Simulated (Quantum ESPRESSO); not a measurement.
# In2Te2, 1 layer, stepped through the share of short-range exact exchange, part 2 of 3

Wanted: a table for In2Te2, 1 layer against the share of short-range exact exchange, and what can be fitted to it.

Quantum ESPRESSO 7.5; plane-wave DFT, PBE, SG15 norm-conserving pseudopotentials.

So far. Step 2 (Relaxing cell and ions of the reference):  The last row is no step: it is a fresh SCF in the final cell with a new plane-wave basis, +0 meV from the row before.

### 3. SCF with pw.x, 0

The self-consistent run of this member.

Level of this step: plane-wave DFT, PBE, SG15 norm-conserving pseudopotentials (Quantum ESPRESSO 7.5).

The input, m0.scf.in:

```
&control
  prefix = 'm0.scf'
  outdir = './out'
  pseudo_dir = './pseudo'
  calculation = 'scf'
  tprnfor = .true.
/
&system
  ibrav = 0
  nat = 4
  ntyp = 2
  ecutwfc = 60
  ecutrho = 240
  occupations = 'fixed'
  nbnd = 32
/
&electrons
  conv_thr = 1e-08
  mixing_beta = 0.6
  electron_maxstep = 120
/
ATOMIC_SPECIES
  Te  127.6000  Te_ONCV_PBE-1.2.upf
  In  114.8180  In_ONCV_PBE-1.2.upf
CELL_PARAMETERS angstrom
  4.38007110000000 0.00000000000000 0.00000000000000
  -2.19003555000000 3.79325284300000 0.00000000000000
  0.00000000000000 0.00000000000000 20.29933350300000
ATOMIC_POSITIONS crystal
  Te  0.333333333300 0.666666666700 0.362190053500
  In  0.000000000000 0.000000000000 0.430521995400
  In  0.000000000000 0.000000000000 0.569478004600
  Te  0.333333333300 0.666666666700 0.637809946500
K_POINTS automatic
  9 9 1 0 0 0
```

Command:

```sh
OMP_NUM_THREADS=1 mpirun -n 8 pw.x -nk 4 -in m0.scf.in > m0.scf.out
```

Output:

```text
[banner, memory and clock lines left out]
Program PWSCF v.7.5 starts
[citation notice left out]

[...]
Message from routine setup:
[...]
bravais-lattice index     =            0
     lattice parameter (alat)  =       8.2771  a.u.
     unit-cell volume          =    2275.9951 (a.u.)^3
     number of atoms/cell      =            4
     number of atomic types    =            2
     number of electrons       =        58.00
     number of Kohn-Sham states=           32
     kinetic-energy cutoff     =      60.0000  Ry
     charge density cutoff     =     240.0000  Ry
     scf convergence threshold =      1.0E-08
     mixing beta               =       0.6000
     number of iterations used =            8  plain     mixing
     Exchange-correlation= PBE
                           (   1   4   3   4   0   0   0)

[...]
PseudoPot. # 1 for Te read from file:
     ./pseudo/Te_ONCV_PBE-1.2.upf
     Pseudo is Norm-conserving, Zval = 16.0
     Generated using ONCVPSP code by D. R. Hamann
     Using radial grid of  602 points,  6 beta functions with:
                l(1) =   0
                l(2) =   0
                l(3) =   1
                l(4) =   1
                l(5) =   2
                l(6) =   2

     PseudoPot. # 2 for In read from file:
     ./pseudo/In_ONCV_PBE-1.2.upf
     Pseudo is Norm-conserving, Zval = 13.0
     Generated using ONCVPSP code by D. R. Hamann
     Using radial grid of  602 points,  6 beta functions with:
                l(1) =   0
                l(2) =   0
                l(3) =   1
                l(4) =   1
                l(5) =   2
                l(6) =   2

     atomic species   valence    mass     pseudopotential
     Te               16.00   127.60000     Te( 1.00)
     In               13.00   114.81800     In( 1.00)

     12 Sym. Ops. (no inversion) found

[...]
number of k points=    12
[...]
Dense  grid:   142899 G-vectors     FFT dimensions: (  45,  45, 192)

     Initial potential from superposition of free atoms

     starting charge      57.7132, renormalised to      58.0000

     negative rho (up, down):  4.344E-04 0.000E+00
     Starting wfcs are random

     per-process dynamical memory:    61.2 Mb

     Self-consistent Calculation

     iteration #  1     ecut=    60.00 Ry     beta= 0.60
     Davidson diagonalization with overlap
     ethr =  1.00E-02,  avg # of iterations = 12.1

     Threshold (ethr) on eigenvalues was too large:
     Diagonalizing with lowered threshold

     Davidson diagonalization with overlap
     ethr =  1.56E-04,  avg # of iterations =  3.9

     negative rho (up, down):  2.083E-05 0.000E+00

     total energy              =    -558.81424557 Ry
     estimated scf accuracy    <       0.07510209 Ry

     iteration #  2     ecut=    60.00 Ry     beta= 0.60
[...]
negative rho (up, down):  1.084E-05 0.000E+00

[...]
total energy              =    -558.81987813 Ry
     estimated scf accuracy    <       0.04210360 Ry

     iteration #  3     ecut=    60.00 Ry     beta= 0.60
[...]
negative rho (up, down):  3.961E-06 0.000E+00

[...]
total energy              =    -558.82901688 Ry
     estimated scf accuracy    <       0.02819900 Ry

     iteration #  4     ecut=    60.00 Ry     beta= 0.60
[...]
negative rho (up, down):  3.340E-07 0.000E+00

[...]
total energy              =    -558.83348500 Ry
     estimated scf accuracy    <       0.00053588 Ry

     iteration #  5     ecut=    60.00 Ry     beta= 0.60
[...]
total energy              =    -558.83360459 Ry
     estimated scf accuracy    <       0.00010129 Ry

     iteration #  6     ecut=    60.00 Ry     beta= 0.60
[...]
total energy              =    -558.83361975 Ry
     estimated scf accuracy    <       0.00000193 Ry

     iteration #  7     ecut=    60.00 Ry     beta= 0.60
[...]
total energy              =    -558.83362046 Ry
     estimated scf accuracy    <       0.00000096 Ry

     iteration #  8     ecut=    60.00 Ry     beta= 0.60
[...]
total energy              =    -558.83362067 Ry
     estimated scf accuracy    <       0.00000003 Ry

     iteration #  9     ecut=    60.00 Ry     beta= 0.60
[...]
End of self-consistent calculation

          k = 0.0000 0.0000 0.0000 ( 17861 PWs)   bands (ev):

   -36.0229 -36.0229 -36.0229 -36.0229 -35.9670 -35.9670 -35.9670 -35.9670
   -35.9472 -35.9472 -14.3051 -14.1370 -14.1370 -14.0466 -14.0466 -14.0345
   -14.0345 -13.9092 -13.9092 -13.8119 -10.9508 -10.8372  -5.0576  -2.9239
    -0.4277  -0.4277  -0.3197  -0.3197  -0.0737   1.3286   2.2193   3.7515

          k = 0.0000 0.1283 0.0000 ( 17879 PWs)   bands (ev):

   -36.0229 -36.0229 -36.0227 -36.0227 -35.9671 -35.9671 -35.9670 -35.9670
   -35.9471 -35.9471 -14.3032 -14.1468 -14.1373 -14.0486 -14.0428 -14.0426
   -14.0307 -13.9146 -13.9098 -13.8064 -10.8616 -10.7513  -5.0342  -2.9844
    -1.1054  -0.9476  -0.5851  -0.4575  -0.0204   1.8750   2.7150   3.4596

[...]
highest occupied, lowest unoccupied level (ev):    -0.0204    1.3286

!    total energy              =    -558.83362068 Ry
     estimated scf accuracy    <          6.7E-10 Ry

     The total energy is the sum of the following terms:
     one-electron contribution =   -1935.80721501 Ry
     hartree contribution      =     970.59785091 Ry
     xc contribution           =     -64.91762155 Ry
     ewald contribution        =     471.29336497 Ry

     convergence has been achieved in   9 iterations

     Forces acting on atoms (cartesian axes, Ry/au):

     atom    1 type  1   force =    -0.00000000   -0.00000000    0.00001441
     atom    2 type  2   force =     0.00000000    0.00000000   -0.00082782
     atom    3 type  2   force =     0.00000000    0.00000000    0.00082782
     atom    4 type  1   force =    -0.00000000   -0.00000000   -0.00001441

     Total force =     0.001171     Total SCF correction =     0.000024

[...]
```

Wall time 21 s (8 MPI ranks of Arm Neoverse V2, shared host); peak memory 0.93 GiB.

Numbers from this step:

* free energy: -7603.3187 eV
* valence top, on the run's zero: -0.02037 eV
* conduction bottom, on the run's zero: 1.329 eV
* gap by band count: 1.349 eV

### 4. Potential by pp.x, 0

plot_num = 11 writes the bare and Hartree potential, from which vacuum levels or, in a crystal, the mean potential are read.

The input, m0.pot.in:

```
&inputpp
  prefix = 'm0.scf'
  outdir = './out'
  filplot = 'm0.pot.dat'
  plot_num = 11
/
```

Command:

```sh
OMP_NUM_THREADS=1 mpirun -n 8 pp.x -in m0.pot.in > m0.pot.out
```

Output:

```text
[banner, memory and clock lines left out]
Program POST-PROC v.7.5 starts

          URL

     ./out/m0.scf.save/

     IMPORTANT: XC functional enforced from input :
     Exchange-correlation= PBE
                           (   1   4   3   4   0   0   0)
     Any further DFT definition will be discarded
     Please, verify this is what you really want

     Calling punch_plot, plot_num =  11
     Writing data to file  m0.pot.dat
     Message from routine chdens:
     namelist plot not found or invalid, exiting
```

It took 0.75 s on 8 MPI ranks; peak memory 0.09 GiB; 5.2 s of CPU time.

Read from the output:

| Property | Result |
| --- | --- |
| potential in the middle of the vacuum, over the valence top | 5.441 eV |

Electrostatic potential energy of an electron; zero at the highest filled level of the SCF mesh. The potential energy, planar mean by z:

```csv
z (Å),"potential energy, planar mean (eV)"
0.0,5.44
0.5,5.44
1.0,5.44
1.5,5.44
2.0,5.44
2.5,5.44
3.0,5.44
3.5,5.44
4.0,5.44
4.5,5.42
5.0,5.37
5.5,5.18
6.0,4.39
6.5,1.38
7.0,-5.78
7.5,-9.46
8.0,-5.33
8.5,-8.23
9.0,-6.91
9.5,0.383
10.0,3.05
10.5,2.40
11.0,-2.05
11.5,-9.05
12.0,-6.31
12.5,-6.69
13.0,-9.55
13.5,-2.46
14.0,3.04
14.5,4.83
15.0,5.29
15.5,5.40
16.0,5.43
16.5,5.44
17.0,5.44
17.5,5.44
18.0,5.44
18.5,5.44
19.0,5.44
19.5,5.44
20.0,5.44
```

### 5. Self-consistent run, 0.1

Level of this step: plane-wave DFT, screened hybrid with 0.1 exact exchange, SG15 norm-conserving pseudopotentials (Quantum ESPRESSO 7.5). input_dft overrides the functional of the files.

m1.scf.in is the input of step 3 with these lines changed:

```diff
@@ -1,3 +1,3 @@
 &control
-  prefix = 'm0.scf'
+  prefix = 'm1.scf'
   outdir = './out'
@@ -15,2 +15,8 @@
   nbnd = 32
+  input_dft = 'hse'
+  exx_fraction = 0.1
+  nqx1 = 3
+  nqx2 = 3
+  nqx3 = 1
+  ecutfock = 60
 /
```

Command:

```sh
OMP_NUM_THREADS=1 mpirun -n 8 pw.x -nk 4 -in m1.scf.in > m1.scf.out
```

Output:

```text
[banner, memory and clock lines left out]
Program PWSCF v.7.5 starts
[...]
Message from routine setup:
[...]
number of electrons       =        58.00
     number of Kohn-Sham states=           32
     kinetic-energy cutoff     =      60.0000  Ry
     charge density cutoff     =     240.0000  Ry
[...]
number of k points=    12
[...]
Dense  grid:   142899 G-vectors     FFT dimensions: (  45,  45, 192)
[...]
negative rho (up, down):  4.344E-04 0.000E+00
     Starting wfcs are random
[...]
negative rho (up, down):  2.083E-05 0.000E+00
[...]
estimated scf accuracy    <       0.07510209 Ry
[...]
negative rho (up, down):  1.084E-05 0.000E+00
[...]
estimated scf accuracy    <       0.04210360 Ry
[...]
negative rho (up, down):  3.961E-06 0.000E+00
[...]
estimated scf accuracy    <       0.02819900 Ry
[...]
negative rho (up, down):  3.340E-07 0.000E+00
[...]
estimated scf accuracy    <       0.00053588 Ry
[...]
estimated scf accuracy    <       0.00010129 Ry
[...]
estimated scf accuracy    <       0.00000193 Ry
[...]
estimated scf accuracy    <       0.00000096 Ry
[...]
estimated scf accuracy    <       0.00000003 Ry
[...]
highest occupied, lowest unoccupied level (ev):    -0.0204    1.3286
!    total energy              =    -558.83362068 Ry
     estimated scf accuracy    <          6.7E-10 Ry
     convergence has been achieved in   9 iterations
[...]
estimated scf accuracy    <       0.00227779 Ry
[...]
estimated scf accuracy    <       0.00407991 Ry
[...]
estimated scf accuracy    <       0.00019183 Ry
[...]
estimated scf accuracy    <       0.00000712 Ry
[...]
estimated scf accuracy    <       0.00000025 Ry
[...]
estimated scf accuracy    <       0.00000003 Ry
[...]
highest occupied, lowest unoccupied level (ev):    -0.2481    1.3406
!    total energy              =    -557.80567185 Ry
     estimated scf accuracy    <          1.8E-09 Ry
     convergence has been achieved in   7 iterations
[...]
estimated scf accuracy    <       0.00000434 Ry
[...]
estimated scf accuracy    <       0.00000340 Ry
[...]
estimated scf accuracy    <       0.00000101 Ry
[...]
estimated scf accuracy    <       0.00000001 Ry
[...]
highest occupied, lowest unoccupied level (ev):    -0.2511    1.3456
!    total energy              =    -557.80579262 Ry
     estimated scf accuracy    <          1.6E-09 Ry
     convergence has been achieved in   5 iterations
[...]
estimated scf accuracy    <       0.00000004 Ry
[...]
estimated scf accuracy    <       0.00000012 Ry
[...]
highest occupied, lowest unoccupied level (ev):    -0.2513    1.3460
!    total energy              =    -557.80579319 Ry
     estimated scf accuracy    <          1.1E-09 Ry
     convergence has been achieved in   3 iterations
[...]
!!   total energy              =    -557.80579320 Ry
[...]
Total force =     0.013018     Total SCF correction =     0.000211
[...]
```

Wall time 2.3 min (8 MPI ranks); peak memory 9.8 GiB.

Read from the output:

* free energy: -7589.3344 eV
* valence top, on the run's zero: -0.2513 eV
* conduction bottom, on the run's zero: 1.346 eV
* gap by band count: 1.597 eV

### 6. Self-consistent run, 0.3

Level of this step: plane-wave DFT, screened hybrid with 0.3 exact exchange, SG15 norm-conserving pseudopotentials (Quantum ESPRESSO 7.5). input_dft overrides the functional of the files.

m5.scf.in is the input of step 5 with these lines changed:

```diff
@@ -1,3 +1,3 @@
 &control
-  prefix = 'm1.scf'
+  prefix = 'm5.scf'
   outdir = './out'
@@ -16,3 +16,3 @@
   input_dft = 'hse'
-  exx_fraction = 0.1
+  exx_fraction = 0.3
   nqx1 = 3
```

Command:

```sh
OMP_NUM_THREADS=1 mpirun -n 8 pw.x -nk 4 -in m5.scf.in > m5.scf.out
```

Output:

```text
[banner, memory and clock lines left out]
Program PWSCF v.7.5 starts
[...]
Message from routine setup:
[...]
number of electrons       =        58.00
     number of Kohn-Sham states=           32
     kinetic-energy cutoff     =      60.0000  Ry
     charge density cutoff     =     240.0000  Ry
[...]
number of k points=    12
[...]
Dense  grid:   142899 G-vectors     FFT dimensions: (  45,  45, 192)
[...]
negative rho (up, down):  4.344E-04 0.000E+00
     Starting wfcs are random
[...]
negative rho (up, down):  2.083E-05 0.000E+00
[...]
estimated scf accuracy    <       0.07510209 Ry
[...]
negative rho (up, down):  1.084E-05 0.000E+00
[...]
estimated scf accuracy    <       0.04210360 Ry
[...]
negative rho (up, down):  3.961E-06 0.000E+00
[...]
estimated scf accuracy    <       0.02819900 Ry
[...]
negative rho (up, down):  3.340E-07 0.000E+00
[...]
estimated scf accuracy    <       0.00053588 Ry
[...]
estimated scf accuracy    <       0.00010129 Ry
[...]
estimated scf accuracy    <       0.00000193 Ry
[...]
estimated scf accuracy    <       0.00000096 Ry
[...]
estimated scf accuracy    <       0.00000003 Ry
[...]
highest occupied, lowest unoccupied level (ev):    -0.0204    1.3286
!    total energy              =    -558.83362068 Ry
     estimated scf accuracy    <          6.7E-10 Ry
     convergence has been achieved in   9 iterations
[...]
estimated scf accuracy    <       0.01616117 Ry
[...]
estimated scf accuracy    <       0.01780021 Ry
[...]
estimated scf accuracy    <       0.00125712 Ry
[...]
estimated scf accuracy    <       0.00002363 Ry
[...]
estimated scf accuracy    <       0.00000109 Ry
[...]
estimated scf accuracy    <       0.00000011 Ry
[...]
highest occupied, lowest unoccupied level (ev):    -0.7236    1.3538
!    total energy              =    -555.76392239 Ry
     estimated scf accuracy    <          6.5E-09 Ry
     convergence has been achieved in   7 iterations
[...]
estimated scf accuracy    <       0.00023261 Ry
[...]
estimated scf accuracy    <       0.00014343 Ry
[...]
estimated scf accuracy    <       0.00003352 Ry
[...]
estimated scf accuracy    <       0.00000044 Ry
[...]
estimated scf accuracy    <       0.00000002 Ry
[...]
highest occupied, lowest unoccupied level (ev):    -0.7520    1.3905
!    total energy              =    -555.76679406 Ry
     estimated scf accuracy    <          1.7E-09 Ry
     convergence has been achieved in   6 iterations
[...]
estimated scf accuracy    <       0.00000593 Ry
[...]
estimated scf accuracy    <       0.00000248 Ry
[...]
estimated scf accuracy    <       0.00000104 Ry
[...]
estimated scf accuracy    <       0.00000002 Ry
[...]
highest occupied, lowest unoccupied level (ev):    -0.7561    1.3972
!    total energy              =    -555.76687621 Ry
     estimated scf accuracy    <          6.8E-10 Ry
     convergence has been achieved in   5 iterations
[...]
estimated scf accuracy    <       0.00000021 Ry
[...]
estimated scf accuracy    <       0.00000008 Ry
[...]
estimated scf accuracy    <       0.00000004 Ry
[...]
highest occupied, lowest unoccupied level (ev):    -0.7570    1.3984
!    total energy              =    -555.76688014 Ry
     estimated scf accuracy    <          6.6E-10 Ry
     convergence has been achieved in   4 iterations
[...]
highest occupied, lowest unoccupied level (ev):    -0.7573    1.3985
!    total energy              =    -555.76688038 Ry
     estimated scf accuracy    <          8.6E-09 Ry
     convergence has been achieved in   1 iterations
[...]
estimated scf accuracy    <       0.00000002 Ry
[...]
estimated scf accuracy    <       0.00000004 Ry
[...]
highest occupied, lowest unoccupied level (ev):    -0.7573    1.3986
!    total energy              =    -555.76688040 Ry
     estimated scf accuracy    <          2.4E-11 Ry
     convergence has been achieved in   3 iterations
[...]
!!   total energy              =    -555.76688040 Ry
[...]
Total force =     0.038987     Total SCF correction =     0.000034
[...]
```

The job ended after 3.7 min (8 MPI ranks; peak memory 9.8 GiB).

This step gave:

```
free energy                          : -7561.5936 eV
valence top, on the run's zero       : -0.7573 eV
conduction bottom, on the run's zero : 1.399 eV
gap by band count                    : 2.156 eV
```

(Continued in part 3 of 3.)

[Logs are printed without paths, hosts, clocks, repeated set-up lines and the standing remarks that a program may print on its own settings, such as how far it seeks lower states.]

[Hosts, paths, dates, database ids (printed as entryN), source tags and the programs' standing remarks are cut or masked in the printed files.]

[Maps of the electrostatic potential energy from the unnamed code leave out the sawtooth potential of an applied field or a dipole correction, so their vacuum need not be flat; planar profiles and work functions include it.]
